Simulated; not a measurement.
# I(V) of V(110) / 6.0 Å vacuum / V(110), part 2 of 2

Wanted: I(V), the biased transmission and the potential profile of V(110) / 6.0 Å vacuum / V(110).

unnamed code; plane-wave DFT, PBE, PAW files; density and current solved under bias between two reservoirs (Landauer), atoms on ideal sites; PAW set soft_1.

So far. Step 2 (Under bias): The biased cycles converged, and the potential of a lead differs from one period to the next by at most 39 meV, within some hundredths of an eV as wanted.

## 4. The same junction, with changed settings

The same run once more with an input made wrong on purpose.

This step: plane-wave DFT, PBE, PAW files; density and current solved under bias between two reservoirs (Landauer), atoms on ideal sites; changed: scf.occupations = {"method": "fermi_dirac", "width": 5.0}; PAW set soft_1.

input.yaml reads:

```yaml
crystal:
  lattice:
    - [1.513, -2.1397051199, 0.0]
    - [1.513, 2.1397051199, 0.0]
    - [0.0, 0.0, 67.0735126372]
  atoms:
    - { symbol: V, position: [0.0, 0.0, 0.1043631044] }
    - { symbol: V, position: [0.5, 0.5, 0.1362639999] }
    - { symbol: V, position: [0.0, 0.0, 0.1681648954] }
    - { symbol: V, position: [0.5, 0.5, 0.200065791] }
    - { symbol: V, position: [0.0, 0.0, 0.2319666865] }
    - { symbol: V, position: [0.5, 0.5, 0.2638675821] }
    - { symbol: V, position: [0.0, 0.0, 0.2957684776] }
    - { symbol: V, position: [0.5, 0.5, 0.3276693731] }
    - { symbol: V, position: [0.0, 0.0, 0.3595702687] }
    - { symbol: V, position: [0.5, 0.5, 0.3914711642] }
    - { symbol: V, position: [0.0, 0.0, 0.4233720597] }
    - { symbol: V, position: [0.5, 0.5, 0.4552729553] }
    - { symbol: V, position: [0.5, 0.5, 0.5447270447] }
    - { symbol: V, position: [0.0, 0.0, 0.5766279403] }
    - { symbol: V, position: [0.5, 0.5, 0.6085288358] }
    - { symbol: V, position: [0.0, 0.0, 0.6404297313] }
    - { symbol: V, position: [0.5, 0.5, 0.6723306269] }
    - { symbol: V, position: [0.0, 0.0, 0.7042315224] }
    - { symbol: V, position: [0.5, 0.5, 0.7361324179] }
    - { symbol: V, position: [0.0, 0.0, 0.7680333135] }
    - { symbol: V, position: [0.5, 0.5, 0.799934209] }
    - { symbol: V, position: [0.0, 0.0, 0.8318351046] }
    - { symbol: V, position: [0.5, 0.5, 0.8637360001] }
    - { symbol: V, position: [0.0, 0.0, 0.8956368956] }
kpoints:
  mp_grid: { grid: [8, 8, 1] }
hamiltonian:
  xc: pbe
  pseudopotentials: { kind: paw, paw: { folder: soft_1 } }
scf:
  occupations: { method: fermi_dirac, width: 5.0 }
  max_iter: 80
output:
  current_voltage:
    leads: [[5, 7], [17, 19]]
    bias: [0.3, 0.6, 1.0, 1.5, 2.0]
    kmesh: [18, 18]
    de: 0.036
    electrode_ends: [11, 12]
  write_potential: true
  write_density: true
  volumetric_format: npy
```

On the command line:

```
dft run input.yaml --threads 4 --pin off --max-ram 15360MiB --backend cpu --events-out ev --progress --plain --runs-dir out
```

Numbers of over 12 decimals in the logs are rounded to 6 here.

Output:

```text
band count auto-derived: 1006 (N_el = 312.0; filled up to band 156; 188 by the electrons, moments and atoms)
Engine: dft, aarch64-unknown-linux-gnu
Pseudopotentials: kind: paw
Pseudopotential: V, paw, valence charge 13, recommended cutoff 420 eV (normal), soft_1/V.paw
Functional definition: PBE
  parameter kappa = 0.804
  parameter beta = 0.066725
  exchange = pbe_x(kappa = kappa, mu = beta*pi^2/3)
  correlation = pbe_c(beta = beta)
Crystal: 24 atoms, lattice volume = 434.284 Å³
Basis set: ecut = 420 eV, 8483 PW (Γ)
Bands: 1006, of which v1, the nominal top of the filled ones, is band 156 counted from 1 (155 counted from 0)
Symmetry: 8 space group operations
Space group: Cmmm (ITA 65), of the structure as read, at distance tolerance 7.6e-5 Å
k-points: 21 of 64
Non-local potential: V, projectors of the file, l = 0: 3, l = 1: 2, l = 2: 3, l = 3: 1
PAW form: soft (Blöchl's): semilocal exchange-correlation on the pseudo side does not see the compensation charge
PAW one-centre angular grid: V, 590 points (default); XC on 64 Gauss nodes
Initial density: superposition of atomic densities (neutral atoms: chi_scale 0, normalization atom)
Initial wavefunctions: pseudopotential atomic-orbital guess
Functional: x = pbe(κ = 0.804, μ = 0.219515), c = pbe(β = 0.066725)
SCF iter   1: F=—  HF=-70654.424872 eV  |F-HF|=—  |Δ(HF+E_count)|=         —  Δρ=4.65e-2  dr2=2.99e1  ethr=3.10e-3  ⟨swp⟩=4.2  Hψ=75233  notcnv=0
preconditioner: auto → LDOS  [metal: Δε(μ)=0.010 eV  Ē_g=45.298 eV  σ=5.000 eV  W_gap=0.00  n_scr=90 (ndim 8)  ℏωp=19.5 eV  f_vac=0.194  D(μ)=14.39/eV (n_scr^D=52)  β→1.0]
SCF iter   2: F=—  HF=-70654.518981 eV  |F-HF|=—  |Δ(HF+E_count)|=   9.41e-2  Δρ=3.98e-2  dr2=6.17e0  ethr=3.10e-3  ⟨swp⟩=2.0  Hψ=28687  notcnv=0
SCF iter   3: F=—  HF=-70652.703226 eV  |F-HF|=—  |Δ(HF+E_count)|=    1.82e0  Δρ=1.39e-2  dr2=9.82e-1  ethr=1.98e-3  ⟨swp⟩=2.0  Hψ=26267  notcnv=0
SCF iter   4: F=—  HF=-70652.451950 eV  |F-HF|=—  |Δ(HF+E_count)|=   2.51e-1  Δρ=2.38e-3  dr2=4.56e-2  ethr=3.15e-4  ⟨swp⟩=1.0  Hψ=24297  notcnv=0
SCF iter   5: F=—  HF=-70652.440860 eV  |F-HF|=—  |Δ(HF+E_count)|=   1.11e-2  Δρ=7.15e-4  dr2=4.20e-3  ethr=1.46e-5  ⟨swp⟩=2.0  Hψ=45524  notcnv=0
SCF iter   6: F=—  HF=-70652.440008 eV  |F-HF|=—  |Δ(HF+E_count)|=   8.52e-4  Δρ=1.03e-4  dr2=1.43e-4  ethr=1.35e-6  ⟨swp⟩=2.0  Hψ=47477  notcnv=0
SCF iter   7: F=—  HF=-70652.440000 eV  |F-HF|=—  |Δ(HF+E_count)|=   7.52e-6  Δρ=3.64e-5  dr2=1.13e-5  ethr=4.58e-8  ⟨swp⟩=2.6  Hψ=33442  notcnv=0
SCF iter   8: F=—  HF=-70652.440209 eV  |F-HF|=—  |Δ(HF+E_count)|=   2.08e-4  Δρ=9.67e-6  dr2=3.03e-7  ethr=3.61e-9  ⟨swp⟩=2.7  Hψ=32078  notcnv=0
iter 9 met the thresholds in force, and the SCF goes on: an eigenvalue changes by 894.99 meV, over its tolerance of 10.00 meV (output.eigenvalues, Limitations)
SCF iter   9: F=-70652.440202 eV  HF=-70652.440202 eV  |F-HF|=6.30e-8  |Δ(HF+E_count)|=   6.19e-6  Δρ=3.21e-6  dr2=7.67e-8  ethr=3.21e-11  ⟨swp⟩=12.9  Hψ=113824  notcnv=0
iter 10 met the thresholds in force, and the SCF goes on: an eigenvalue changes by 894.99 meV, over its tolerance of 10.00 meV (output.eigenvalues, Limitations)
SCF iter  10: F=-70652.440202 eV  HF=-70652.440202 eV  |F-HF|=1.86e-9  |Δ(HF+E_count)|=   3.59e-9  Δρ=4.77e-7  dr2=3.41e-9  ethr=2.46e-11  ⟨swp⟩=1.2  Hψ=51565  notcnv=0
```

It took 10 min on 4 threads of Arm Neoverse V1, shared host; peak memory 8.8 GiB.

Residual by cycle:

cycle, log10 residual and a bar from the least value:
```
        1        1.5 ##############################
        2        0.8 ############################
        3        0.0 ##########################
        4       -1.3 ######################
        5       -2.4 ##################
        6       -3.8 ##############
        7       -4.9 ###########
        8       -6.5 ######
        9       -7.1 ####
       10       -8.5
```

The run was cut off at its time limit.

After 10 cycles the residual stands at 3.4e-9.

The fault put into the input: a smearing of electronvolts (scf.occupations = {"method": "fermi_dirac", "width": 5.0}).

## 5. Outcome

* conductance at 0 V: 1.2e14 S/m²
* current density at 0.3 V: 2.13e13 A/m²
* current density at 0.6 V: 2.05e13 A/m²
* current density at 1 V: 1.50e13 A/m²
* current density at 1.5 V: 2.19e13 A/m²
* current density at 2 V: 3.56e13 A/m²
* voltage drop at 2 V: 1.98 V

The junction passes 3.6e13 A/m² at 2 V and has a conductance of 1.2e14 S/m² at 0 V. With 0.097 G0 per surface cell the junction lies between tunnelling and contact. 99.2 % of the bias falls between the cuts in the two leads at 2 V, the rest at the reservoirs. I/V changes by a factor of 0.25 from 0.3 to 2 V: the curve is uneven. I/V reads 1, 0.48, 0.21, 0.21 and 0.25 of its value at 0.3 V along the sweep, and the conductance at 0 V is 1.6 of it. The current falls between 0.6 and 1 V, a negative differential conductance; with so few voltages its onset is rough. The conductance at 0 V is 1.6 times I/V at 0.3 V: the 0 V transmission averaged over ±0.15 eV is 0.091; the step from there to 0.059 is the change of the transmission under bias. At such a bias the atoms are still frozen at their places and the functional is that of the ground state; both are approximations. On every other k-point the current differs by up to 17 % (at 0.3 V), so the mesh isn't converged.

[Logs are printed without paths, hosts, clocks, repeated set-up lines and the standing remarks that a program may print on its own settings, such as how far it seeks lower states.]

[Hosts, paths, dates, database ids (printed as entryN), source tags and the programs' standing remarks are cut or masked in the printed files.]
